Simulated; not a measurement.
# Ni(111) / 5.5 Å vacuum / Ni(111): current against voltage

Wanted: I(V), the biased transmission and the potential profile of Ni(111) / 5.5 Å vacuum / Ni(111).

Program: an electronic-structure code. Level of theory: plane-wave DFT, PBE, PAW files, collinear spin; density and current solved under bias between two reservoirs (Landauer), atoms on ideal sites. Results are calculated unless marked as measured.

**1. The structure**

The cell holds 24 atoms: 24 Ni. Its edges and angles: a = 2.492 Å, b = 2.492 Å, c = 64.261 Å, α = 90.0°, β = 90.0°, γ = 120.0°. It derives from Ni. Regions: left lead, 12 atoms (12 Ni); right lead, 12 atoms (12 Ni). Vacuum lies along c.

**2. Parallel moments**

The density is solved on a 9×9 mesh with one point along the slab's normal, since vacuum closes the cell; the transmission takes a finer 24×24 mesh, because tunnelling weighs small parts of the zone. The current is taken at 300 K, and the energy step of 0.036 eV resolves that Fermi function; the density is filled with the wider smearing of 0.1 eV, which the coarser mesh needs. The outer part of each lead acts as a reservoir.

Contents of input.yaml:

```yaml
crystal:
  lattice:
    - [2.4918442969, 0.0, 0.0]
    - [-1.2459221485, 2.1580004634, 0.0]
    - [0.0, 0.0, 64.2608116697]
  atoms:
    - { symbol: Ni, position: [0.0, 0.0, 0.108931086], spin: 1.0 }
    - { symbol: Ni, position: [0.3333333333, 0.6666666667, 0.1405924095], spin: 1.0 }
    - { symbol: Ni, position: [0.6666666667, 0.3333333333, 0.172253733], spin: 1.0 }
    - { symbol: Ni, position: [0.0, 0.0, 0.2039150566], spin: 1.0 }
    - { symbol: Ni, position: [0.3333333333, 0.6666666667, 0.2355763801], spin: 1.0 }
    - { symbol: Ni, position: [0.6666666667, 0.3333333333, 0.2672377036], spin: 1.0 }
    - { symbol: Ni, position: [0.0, 0.0, 0.2988990271], spin: 1.0 }
    - { symbol: Ni, position: [0.3333333333, 0.6666666667, 0.3305603507], spin: 1.0 }
    - { symbol: Ni, position: [0.6666666667, 0.3333333333, 0.3622216742], spin: 1.0 }
    - { symbol: Ni, position: [0.0, 0.0, 0.3938829977], spin: 1.0 }
    - { symbol: Ni, position: [0.3333333333, 0.6666666667, 0.4255443213], spin: 1.0 }
    - { symbol: Ni, position: [0.6666666667, 0.3333333333, 0.4572056448], spin: 1.0 }
    - { symbol: Ni, position: [0.3333333333, 0.6666666667, 0.5427943552], spin: 1.0 }
    - { symbol: Ni, position: [0.6666666667, 0.3333333333, 0.5744556787], spin: 1.0 }
    - { symbol: Ni, position: [0.0, 0.0, 0.6061170023], spin: 1.0 }
    - { symbol: Ni, position: [0.3333333333, 0.6666666667, 0.6377783258], spin: 1.0 }
    - { symbol: Ni, position: [0.6666666667, 0.3333333333, 0.6694396493], spin: 1.0 }
    - { symbol: Ni, position: [0.0, 0.0, 0.7011009729], spin: 1.0 }
    - { symbol: Ni, position: [0.3333333333, 0.6666666667, 0.7327622964], spin: 1.0 }
    - { symbol: Ni, position: [0.6666666667, 0.3333333333, 0.7644236199], spin: 1.0 }
    - { symbol: Ni, position: [0.0, 0.0, 0.7960849434], spin: 1.0 }
    - { symbol: Ni, position: [0.3333333333, 0.6666666667, 0.827746267], spin: 1.0 }
    - { symbol: Ni, position: [0.6666666667, 0.3333333333, 0.8594075905], spin: 1.0 }
    - { symbol: Ni, position: [0.0, 0.0, 0.891068914], spin: 1.0 }
magnetization:
  spin_polarized: true
kpoints:
  mp_grid: { grid: [9, 9, 1] }
hamiltonian:
  xc: pbe
scf:
  occupations: { method: fermi_dirac, width: 0.1 }
  max_iter: 80
output:
  current_voltage:
    leads: [[5, 6], [17, 18]]
    bias: [0.2, 0.5, 1.0]
    kmesh: [24, 24]
    de: 0.036
    electrode_ends: [11, 12]
  write_potential: true
  write_density: true
  volumetric_format: npy
```

Command:

```sh
$ dft run input.yaml --threads 4 --pin off --max-ram 15360MiB --backend cpu --events-out ev --progress --plain --runs-dir out
```

Numbers of over 12 decimals in the logs are rounded to 6 here.

The program printed:

```text
Engine: dft, aarch64-unknown-linux-gnu
Pseudopotentials: kind: paw
Pseudopotential: Ni, paw, valence charge 18, recommended cutoff 420 eV (normal), Ni.paw
Functional definition: PBE
  parameter kappa = 0.804
  parameter beta = 0.066725
  exchange = pbe_x(kappa = kappa, mu = beta*pi^2/3)
  correlation = pbe_c(beta = beta)
Crystal: 24 atoms, lattice volume = 345.556 Å³
Basis set: ecut = 420 eV, 6509 PW (Γ)
Bands: 274, of which v1, the nominal top of the filled ones, is band 216 counted from 1 (215 counted from 0)
Symmetry: 12 space group operations
Space group: P-3m1 (ITA 164), of the structure as read, at distance tolerance 7.0e-5 Å
Magnetic group: BNS 164.85 (UNI 1315), of the structure as read, at distance tolerance 7.0e-5 Å
k-points: 12 of 81
Non-local potential: Ni, projectors of the file, l = 0: 3, l = 1: 2, l = 2: 3, l = 3: 1
PAW form: soft (Blöchl's): semilocal exchange-correlation on the pseudo side does not see the compensation charge
PAW one-centre angular grid: Ni, 590 points (default); XC on 64 Gauss nodes
Initial density: superposition of atomic densities (neutral atoms: chi_scale 0, normalization atom)
Starting moments: Σ|m| = 24 μB on 24 of 24 sites
Initial wavefunctions: pseudopotential atomic-orbital guess
Functional: x = pbe(κ = 0.804, μ = 0.219515), c = pbe(β = 0.066725)
SCF iter   1: F=—  HF=-140132.042959 eV  |F-HF|=—  |Δ(HF+E_count)|=         —  Δρ=4.15e-2 (↑2.66e-2 ↓4.15e-2)  dr2=2.08e1  dr2_m=4.15e-1  M=21.251 μB ∫|m|=22.533 μB  β_m=0.30  ethr=3.10e-3  ⟨swp⟩=6.0  Hψ=24220  notcnv=0  defer=575
Mixer restart at iter 1: flushing history
preconditioner: auto → LDOS  [metal: Δε(μ)=0.013 eV  Ē_g=8.650 eV  σ=0.100 eV  W_gap=0.03  n_scr=56 (ndim 8)  ℏωp=30.9 eV  f_vac=0.218  D(μ)=39.46/eV (n_scr^D=518)]
spin=Collinear: LDOS preconditioning applied to the charge; magnetization (m = ρ↑ − ρ↓) channel mixes plain (no charge-response kernel on spin).
SCF iter   2: F=—  HF=-140132.007016 eV  |F-HF|=—  |Δ(HF+E_count)|=   3.59e-2  Δρ=2.45e-2 (↑1.30e-2 ↓2.45e-2)  dr2=2.18e0  dr2_m=3.39e-1  M=18.751 μB ∫|m|=20.364 μB  β_m=0.28  ethr=3.10e-3  ⟨swp⟩=2.2  Hψ=10410  notcnv=0  defer=717
SCF iter   3: F=—  HF=-140138.396787 eV  |F-HF|=—  |Δ(HF+E_count)|=    6.39e0  Δρ=1.87e-2 (↑8.14e-3 ↓1.87e-2)  dr2=6.85e-1  dr2_m=3.89e-1  M=18.102 μB ∫|m|=19.820 μB  β_m=0.39  ethr=5.05e-4  ⟨swp⟩=2.4  Hψ=10300  notcnv=0  defer=721
SCF iter   4: F=—  HF=-140146.276960 eV  |F-HF|=—  |Δ(HF+E_count)|=    7.88e0  Δρ=2.20e-2 (↑6.04e-3 ↓2.20e-2)  dr2=8.77e-1  dr2_m=4.61e-1  M=16.458 μB ∫|m|=18.430 μB  β_m=0.82  ethr=1.59e-4  ⟨swp⟩=2.1  Hψ=10193  notcnv=0  defer=733
SCF iter   5: F=-140142.772436 eV  HF=-140149.114048 eV  |F-HF|=6.34e0  |Δ(HF+E_count)|=    2.84e0  Δρ=2.94e-2 (↑2.57e-2 ↓2.94e-2)  dr2=7.44e0  dr2_m=4.21e-2  M=17.425 μB ∫|m|=19.266 μB  β_m=0.10  ethr=1.59e-4  ⟨swp⟩=2.9  Hψ=13027  notcnv=0  defer=733  recentre
SCF iter   6: F=-140150.538881 eV  HF=-140147.433403 eV  |F-HF|=3.11e0  |Δ(HF+E_count)|=    1.68e0  Δρ=9.60e-3 (↑6.42e-3 ↓9.60e-3)  dr2=2.43e-1  dr2_m=1.75e-1  M=16.381 μB ∫|m|=18.349 μB  β_m=0.30  ethr=1.59e-4  ⟨swp⟩=2.3  Hψ=13424  notcnv=0  defer=745
SCF iter   7: F=-140151.238057 eV  HF=-140151.366811 eV  |F-HF|=1.29e-1  |Δ(HF+E_count)|=    3.93e0  Δρ=2.57e-3 (↑1.52e-3 ↓2.57e-3)  dr2=1.36e-1  dr2_m=4.13e-3  M=14.330 μB ∫|m|=16.591 μB  β_m=0.36  ethr=5.64e-5  ⟨swp⟩=3.0  Hψ=14258  notcnv=0  defer=745
SCF iter   8: F=-140151.355767 eV  HF=-140151.347232 eV  |F-HF|=8.54e-3  |Δ(HF+E_count)|=   1.96e-2  Δρ=8.46e-4 (↑8.46e-4 ↓8.05e-4)  dr2=4.98e-3  dr2_m=8.43e-4  M=14.240 μB ∫|m|=16.522 μB  β_m=0.42  ethr=3.15e-5  ⟨swp⟩=1.4  Hψ=7351  notcnv=0  defer=745
SCF iter   9: F=-140151.361481 eV  HF=-140151.361696 eV  |F-HF|=2.15e-4  |Δ(HF+E_count)|=   1.45e-2  Δρ=8.29e-4 (↑4.03e-4 ↓8.29e-4)  dr2=1.30e-3  dr2_m=1.03e-3  M=14.358 μB ∫|m|=16.607 μB  β_m=0.44  ethr=1.15e-6  ⟨swp⟩=2.8  Hψ=12502  notcnv=0  defer=755
[...]
SCF iter  11: F=-140151.362199 eV  HF=-140151.362370 eV  |F-HF|=1.70e-4  |Δ(HF+E_count)|=   8.13e-5  Δρ=2.49e-4 (↑7.53e-5 ↓2.49e-4)  dr2=2.45e-4  dr2_m=4.92e-5  M=14.328 μB ∫|m|=16.567 μB  β_m=0.70  ethr=1.92e-8  ⟨swp⟩=2.9  Hψ=13354  notcnv=0  defer=756
SCF iter  12: F=-140151.362330 eV  HF=-140151.362390 eV  |F-HF|=5.92e-5  |Δ(HF+E_count)|=   2.01e-5  Δρ=8.52e-5 (↑5.51e-5 ↓8.52e-5)  dr2=6.60e-5  dr2_m=7.92e-6  M=14.335 μB ∫|m|=16.572 μB  β_m=0.66  ethr=1.92e-8  ⟨swp⟩=2.1  Hψ=11042  notcnv=0  defer=756
SCF iter  13: F=-140151.362371 eV  HF=-140151.362387 eV  |F-HF|=1.62e-5  |Δ(HF+E_count)|=   2.42e-6  Δρ=6.39e-5 (↑4.14e-5 ↓6.39e-5)  dr2=2.34e-5  dr2_m=2.60e-6  M=14.334 μB ∫|m|=16.571 μB  β_m=0.55  ethr=1.53e-8  ⟨swp⟩=2.0  Hψ=9205  notcnv=0  defer=756
SCF iter  14: F=-140151.362389 eV  HF=-140151.362387 eV  |F-HF|=1.72e-6  |Δ(HF+E_count)|=   1.97e-7  Δρ=3.15e-5 (↑1.34e-5 ↓3.15e-5)  dr2=3.43e-6  dr2_m=4.86e-7  M=14.333 μB ∫|m|=16.570 μB  β_m=0.57  ethr=5.42e-9  ⟨swp⟩=2.0  Hψ=9079  notcnv=0  defer=756
SCF iter  15: F=-140151.362390 eV  HF=-140151.362390 eV  |F-HF|=4.43e-7  |Δ(HF+E_count)|=   2.50e-6  Δρ=1.07e-5 (↑5.34e-6 ↓1.07e-5)  dr2=5.78e-7  dr2_m=1.14e-7  M=14.332 μB ∫|m|=16.569 μB  β_m=0.70  ethr=7.93e-10  ⟨swp⟩=2.5  Hψ=10696  notcnv=0  defer=756
SCF iter  16: F=-140151.362390 eV  HF=-140151.362391 eV  |F-HF|=3.45e-7  |Δ(HF+E_count)|=   1.02e-6  Δρ=9.65e-6 (↑6.32e-6 ↓9.65e-6)  dr2=5.72e-7  dr2_m=3.53e-8  M=14.332 μB ∫|m|=16.569 μB  β_m=0.64  ethr=1.34e-10  ⟨swp⟩=2.8  Hψ=12480  notcnv=0  defer=756
SCF iter  17: F=-140151.362390 eV  HF=-140151.362391 eV  |F-HF|=3.31e-7  |Δ(HF+E_count)|=   1.25e-7  Δρ=6.30e-6 (↑3.66e-6 ↓6.30e-6)  dr2=3.81e-7  dr2_m=1.13e-8  M=14.332 μB ∫|m|=16.568 μB  β_m=0.51  ethr=1.32e-10  ⟨swp⟩=2.0  Hψ=9175  notcnv=0  defer=756
SCF iter  18: F=-140151.362391 eV  HF=-140151.362391 eV  |F-HF|=6.05e-8  |Δ(HF+E_count)|=   6.93e-9  Δρ=2.01e-6 (↑1.44e-6 ↓2.01e-6)  dr2=6.64e-8  dr2_m=2.90e-9  M=14.331 μB ∫|m|=16.568 μB  β_m=0.48  ethr=8.83e-11  ⟨swp⟩=2.0  Hψ=8622  notcnv=0  defer=756
SCF iter  19: F=-140151.362390 eV  HF=-140151.362391 eV  |F-HF|=2.43e-7  |Δ(HF+E_count)|=   2.56e-9  Δρ=1.63e-6 (↑9.20e-7 ↓1.63e-6)  dr2=2.46e-7  dr2_m=1.58e-9  M=14.331 μB ∫|m|=16.568 μB  β_m=0.58  ethr=1.54e-11  ⟨swp⟩=2.0  Hψ=8610  notcnv=0  defer=756
SCF iter  20: F=-140151.362391 eV  HF=-140151.362391 eV  |F-HF|=6.29e-8  |Δ(HF+E_count)|=  4.07e-10  Δρ=1.12e-6 (↑4.76e-7 ↓1.12e-6)  dr2=6.51e-8  dr2_m=5.87e-10  M=14.331 μB ∫|m|=16.568 μB  ethr=1.54e-11  ⟨swp⟩=11.7  Hψ=30187  notcnv=0
SCF 1 converged in 20 iterations: F = -140151.362391 eV  dr2 = 6.51e-8
  greatest PAW one-centre occupation: 1.001 electrons in one spin orbital (limit 2), on the Ni atom at site 12 (counted from 0), in its partial waves of l = 1
at 1 of the mixer's solves, the last at iteration 4, it left a direction of its history that read negative out of its fit and stepped the other way along it
bias +0 V, iteration  1: dr2 1.10e-1 eV, mean Fermi level 12.5304 eV
bias +0 V, iteration  2: dr2 4.30e-2 eV, mean Fermi level 12.5311 eV
bias +0 V, iteration  3: dr2 4.90e-3 eV, mean Fermi level 12.5302 eV
bias +0 V, iteration  4: dr2 1.15e-2 eV, mean Fermi level 12.5319 eV
bias +0 V, iteration  5: dr2 2.57e-2 eV, mean Fermi level 12.5307 eV
bias +0 V, iteration  6: dr2 1.01e-3 eV, mean Fermi level 12.5329 eV
bias +0 V, iteration  7: dr2 3.46e-4 eV, mean Fermi level 12.5314 eV
bias +0 V, iteration  8: dr2 1.48e-3 eV, mean Fermi level 12.5323 eV
bias +0 V, iteration  9: dr2 1.92e-4 eV, mean Fermi level 12.5307 eV
bias +0 V, iteration 10: dr2 6.38e-4 eV, mean Fermi level 12.5318 eV
bias +0 V, iteration 11: dr2 3.39e-4 eV, mean Fermi level 12.5306 eV
bias +0 V, iteration 12: dr2 8.66e-5 eV, mean Fermi level 12.5314 eV
bias +0 V, iteration 13: dr2 1.01e-5 eV, mean Fermi level 12.5310 eV
bias +0 V, iteration 14: dr2 1.47e-5 eV, mean Fermi level 12.5311 eV
bias +0 V, iteration 15: dr2 1.19e-5 eV, mean Fermi level 12.5309 eV
bias +0 V, iteration 16: dr2 5.31e-6 eV, mean Fermi level 12.5310 eV
bias +0 V, iteration 17: dr2 1.75e-6 eV, mean Fermi level 12.5311 eV
bias +0 V, iteration 18: dr2 9.76e-7 eV, mean Fermi level 12.5310 eV
bias +0 V, iteration 19: dr2 6.19e-7 eV, mean Fermi level 12.5310 eV
bias +0 V, iteration 20: dr2 2.78e-7 eV, mean Fermi level 12.5310 eV
bias +0 V, iteration 21: dr2 1.67e-7 eV, mean Fermi level 12.5310 eV
bias +0 V, iteration 22: dr2 6.24e-8 eV, mean Fermi level 12.5310 eV
bias +0.2 V, iteration  1: dr2 5.26e2 eV, mean Fermi level 12.5288 eV
bias +0.2 V, iteration  2: dr2 2.90e2 eV, mean Fermi level 12.5306 eV
bias +0.2 V, iteration  3: dr2 6.35e0 eV, mean Fermi level 12.5290 eV
bias +0.2 V, iteration  4: dr2 1.45e0 eV, mean Fermi level 12.5260 eV
bias +0.2 V, iteration  5: dr2 1.22e0 eV, mean Fermi level 12.5343 eV
bias +0.2 V, iteration  6: dr2 3.97e-1 eV, mean Fermi level 12.5311 eV
bias +0.2 V, iteration  7: dr2 1.98e-2 eV, mean Fermi level 12.5315 eV
bias +0.2 V, iteration  8: dr2 1.85e-1 eV, mean Fermi level 12.5293 eV
bias +0.2 V, iteration  9: dr2 9.34e-3 eV, mean Fermi level 12.5340 eV
bias +0.2 V, iteration 10: dr2 6.49e-3 eV, mean Fermi level 12.5302 eV
bias +0.2 V, iteration 11: dr2 2.88e-3 eV, mean Fermi level 12.5310 eV
bias +0.2 V, iteration 12: dr2 4.23e-4 eV, mean Fermi level 12.5307 eV
bias +0.2 V, iteration 13: dr2 2.27e-3 eV, mean Fermi level 12.5308 eV
bias +0.2 V, iteration 14: dr2 7.66e-4 eV, mean Fermi level 12.5307 eV
bias +0.2 V, iteration 15: dr2 1.40e-4 eV, mean Fermi level 12.5311 eV
bias +0.2 V, iteration 16: dr2 8.98e-5 eV, mean Fermi level 12.5309 eV
bias +0.2 V, iteration 17: dr2 8.23e-5 eV, mean Fermi level 12.5309 eV
bias +0.2 V, iteration 18: dr2 9.06e-5 eV, mean Fermi level 12.5309 eV
[...]
bias +1 V, iteration 10: dr2 1.73e-4 eV, mean Fermi level 12.5285 eV
bias +1 V, iteration 11: dr2 1.38e-4 eV, mean Fermi level 12.5285 eV
bias +1 V, iteration 12: dr2 3.19e-5 eV, mean Fermi level 12.5285 eV
bias +1 V, iteration 13: dr2 9.25e-6 eV, mean Fermi level 12.5285 eV
bias +1 V, iteration 14: dr2 2.68e-6 eV, mean Fermi level 12.5286 eV
bias +1 V, iteration 15: dr2 2.86e-6 eV, mean Fermi level 12.5286 eV
bias +1 V, iteration 16: dr2 5.58e-6 eV, mean Fermi level 12.5286 eV
bias +1 V, iteration 17: dr2 1.16e-6 eV, mean Fermi level 12.5286 eV
bias +1 V, iteration 18: dr2 1.18e-6 eV, mean Fermi level 12.5286 eV
bias +1 V, iteration 19: dr2 1.40e-7 eV, mean Fermi level 12.5286 eV
bias +1 V, iteration 20: dr2 2.85e-7 eV, mean Fermi level 12.5286 eV
bias +1 V, iteration 21: dr2 7.26e-8 eV, mean Fermi level 12.5286 eV
transmission: 410 of 4026 steps passed
transmission: 806 of 4026 steps passed
[...]
transmission: 4026 of 4026 steps passed
WARN: The output density's exchange-correlation potential varies sharply where the density is thin. Do not read a vacuum level from v_tot or v_xc, or from such a field of the output density. On a cell that repeats whose density bears no net charge and no dipole along the vacuum's axis use v_es (v_loc + v_h of the components); under efield.dipole_correction with no amplitude use v_es + v_field, which holds any externa [...]
SCF converged after 20 iterations
Magnetization: 14.3314 μB (223.1657 up, 208.8343 down)
Absolute magnetization: 16.5868 μB (∫|ρ↑−ρ↓|, with the PAW one-centre terms)
Spin contamination: 0.1758 ħ² per cell (⟨S²⟩ above its minimum at these occupations)
Per-site moments (μB) at R_I (Å): [(0.675076, 1.027886), (0.668683, 1.027886), (0.626944, 1.027886), (0.612719, 1.027886), (0.615732, 1.027886), (0.618294, 1.027886), (0.618393, 1.027886), (0.615876, 1.027886), (0.612638, 1.027886), (0.626575, 1.027886), (0.668259, 1.027886), (0.674208, 1.027886), (0.674208, 1.027886), (0.668259, 1.027886), (0.626575, 1.027886), (0.612638, 1.027886), (0.615876, 1.027886), (0.618393, 1.027886), (0.618294, 1.027886), (0.615732, 1.027886), (0.612719, 1.027886), (0.626944, 1.027886), (0.668683, 1.027886), (0.675076, 1.027886)]
Free energy (F): -140151.362391 eV
Harris-Foulkes:  -140151.362391 eV  (|F-HF|=6.29e-8)
Internal energy: -140150.024098 eV  (E = F + TS)
E sigma→0 (E₀):  -140150.693244 eV
Entropy (-TS):   -1.338293 eV (-55.762 meV/atom)
Fermi energy:    12.528615 eV
--- Per-component energies (eV) ---
  E_band       = -9227.720444
  E_kinetic    = 6763.858927
  E_local      = -1017150.005484  (includes V_loc(G=0)·N_el)
  E_nonlocal   = 15266.569881
  E_hartree    = 500563.957823
  E_xc         = -2027.850784
  E_vxc        = -2614.257429  (∫ρ·V_xc dr)
  E_paw        = -39122.360910  (= ΣΔE_a)
  E_vpaw       = -12621.699416  (= ΣTr[D̂ρ^β])
  E_aug_tail   = 0.013572  (compensation charges beyond the density's cutoff)
  E_ewald      = 395555.792878
  E_smearing   = -1.338293  (= −TS)
  E_closure    = -0.000000  (closes the sum)
  Σ components = -140151.362391   (vs F -140151.362391, Δ=0.00e0)
--- Band table (eV; the first three rows and the last of 24) ---
  k-point 0 ↑: bands = [... 212 lower, 11.5024, 11.5024, 11.5024, 11.5024, 11.6237, 11.6366, 11.6366, 11.6366, ... 54 higher]
  k-point 1 ↑: bands = [... 212 lower, 11.4367, 11.4388, 11.4388, 11.4477, 11.5295, 11.5295, 11.6118, 11.6236, ... 54 higher]
  k-point 2 ↑: bands = [... 212 lower, 11.5161, 11.5161, 11.5865, 11.5865, 11.6777, 11.6777, 11.6978, 11.7085, ... 54 higher]
  k-point 11 ↓: bands = [... 212 lower, 12.6495, 12.6496, 12.6546, 12.6546, 17.4712, 17.4712, 17.4752, 17.4752, ... 54 higher]
--- Current–voltage curve ---
  leads      : [5, 6] from 7.00 to 29.38 and [17, 18] from 34.88 to 57.26 Å, reservoirs outside 21.24 and 43.02
  electrodes : end at 29.38 and 34.88 Å
  density    : 291 bands, filled at a thermal energy of 1.000e-1 eV; current at 300 K
  bias (V)   current (A)   every other point   every other energy   edges, levels   drop (V)   electrons moved   misfit (meV)   iterations
        +0      0.0000e0            0.0000e0             0.0000e0        0.0000e0     +0.000            0.00e0           20.7   22
      +0.2     1.9385e-7           1.7014e-7            1.9374e-7       2.9481e-9     +0.199           1.88e-3           20.8   26
      +0.5     4.9518e-7           4.4341e-7            4.9614e-7       3.0588e-9     +0.497           5.12e-3           20.8   25
        +1     1.0693e-6           1.0762e-6            1.0769e-6       9.8483e-9     +0.994           1.04e-2           20.8   21
  At 0 V the conductance is 1.0188e-6 S, 1.8946e13 S/m².
```

Run time: 51 min. Hardware: 4 threads of Arm Neoverse V1, shared host; peak memory 4.1 GiB.

Numbers from this step:

| Quantity | Value |
| --- | --- |
| free energy | -140151.3624 eV |
| energy at zero smearing | -140150.6932 eV |
| Fermi energy | 12.53 eV |
| magnetization | 14.33 μB |
| absolute magnetization | 16.59 μB |
| conductance at 0 V | 1.89e13 S/m² |
| conductance at 0 V per cell | 0.01315 G₀ |
| current at 0.2 V | 1.94e-7 A |
| voltage drop at 0.2 V | 0.1988 V |
| current at 0.5 V | 4.95e-7 A |
| voltage drop at 0.5 V | 0.4975 V |
| current at 1 V | 1.07e-6 A |
| voltage drop at 1 V | 0.9938 V |
| cell area | 5.377 Å² |
| I/V at the lowest positive bias, per cell | 0.01251 G₀ |

Cell area 5.377 Å². Current through one cell against bias:

```csv
bias (V),I (μA),current ampere up (μA),current_ampere down (μA)
0.000,0,0,0
0.200,0.194,0.0896,0.104
0.500,0.495,0.197,0.298
1.000,1.07,0.386,0.683
```

Curves for up to five of the biases; the window between the two Fermi levels is ±V/2. The transmission per spin, zone mean, spin up by energy, zero at the mean Fermi level; read off at these points:

```csv
energy (eV),0 V,0.2 V,0.5 V,1 V
-0.792,-,-,-,0.00897
-0.720,-,-,-,0.0122
-0.648,-,-,-,0.0137
-0.540,-,-,0.00769,0.00987
-0.468,-,-,0.00725,0.00764
-0.396,-,-,0.00718,0.0155
-0.324,-,0.00743,0.00733,0.00765
-0.252,0.00834,0.00831,0.00806,0.00813
-0.144,0.00985,0.00981,0.00941,0.00810
-0.072,0.0111,0.0110,0.00831,0.00833
0.000,0.0126,0.0124,0.00922,0.00921
0.072,0.0144,0.0103,0.0103,0.0104
0.144,0.0157,0.0116,0.0116,0.0107
0.252,0.0139,0.0139,0.0141,0.0114
0.324,-,0.0159,0.0163,0.0120
0.396,-,-,0.0157,0.0109
0.468,-,-,0.0161,0.0122
0.540,-,-,0.0186,0.0139
0.648,-,-,-,0.0171
0.720,-,-,-,0.0204
0.792,-,-,-,0.0161
```

Curves for up to five of the biases; the window between the two Fermi levels is ±V/2. The transmission per spin, zone mean, spin down by energy, zero at the mean Fermi level; read off at these points:

```csv
energy (eV),0 V,0.2 V,0.5 V,1 V
-0.792,-,-,-,0.0146
-0.720,-,-,-,0.00633
-0.648,-,-,-,0.00687
-0.540,-,-,0.0221,0.0167
-0.468,-,-,0.0165,0.0211
-0.396,-,-,0.0230,0.0257
-0.324,-,0.0169,0.0196,0.0209
-0.252,0.0211,0.0157,0.0146,0.0153
-0.216,0.0263,0.0211,0.0179,0.0200
-0.144,0.0152,0.0199,0.0188,0.0258
-0.072,0.0147,0.0137,0.0181,0.0153
0.000,0.0134,0.0137,0.0144,0.0169
0.072,0.0135,0.0120,0.0125,0.0140
0.144,0.0128,0.0121,0.0132,0.0128
0.252,0.0121,0.0117,0.0138,0.0158
0.324,-,0.0138,0.0125,0.0140
0.396,-,-,0.0128,0.0156
0.468,-,-,0.0131,0.0156
0.540,-,-,0.0147,0.0149
0.648,-,-,-,0.0118
0.720,-,-,-,0.0133
0.792,-,-,-,0.0147
```

Open channels of the leads at 0 V, zone mean against energy, zero at the Fermi level:

| energy (eV) | channels left up | channels_left down | channels right up | channels_right down |
| --- | --- | --- | --- | --- |
| -0.288 | 0.536 | 1.57 | 0.536 | 1.57 |
| -0.252 | 0.557 | 1.58 | 0.557 | 1.58 |
| -0.216 | 0.578 | 1.43 | 0.578 | 1.43 |
| -0.180 | 0.578 | 1.49 | 0.578 | 1.49 |
| -0.144 | 0.578 | 1.56 | 0.578 | 1.56 |
| -0.108 | 0.599 | 1.70 | 0.599 | 1.70 |
| -0.072 | 0.599 | 1.65 | 0.599 | 1.65 |
| -0.036 | 0.620 | 1.71 | 0.620 | 1.71 |
| 0.000 | 0.630 | 1.78 | 0.630 | 1.78 |
| 0.036 | 0.651 | 1.71 | 0.651 | 1.71 |
| 0.072 | 0.651 | 1.80 | 0.651 | 1.80 |
| 0.108 | 0.651 | 1.96 | 0.651 | 1.96 |
| 0.144 | 0.651 | 1.93 | 0.651 | 1.93 |
| 0.180 | 0.641 | 1.58 | 0.641 | 1.58 |
| 0.216 | 0.661 | 1.30 | 0.661 | 1.30 |
| 0.252 | 0.661 | 1.09 | 0.661 | 1.09 |
| 0.288 | 0.661 | 1.09 | 0.661 | 1.09 |

(Continued in part 2 of 2.)

[Logs are printed without paths, hosts, clocks, repeated set-up lines and the standing remarks that a program may print on its own settings, such as how far it seeks lower states.]

[Hosts, paths, dates, database ids (printed as entryN), source tags and the programs' standing remarks are cut or masked in the printed files.]
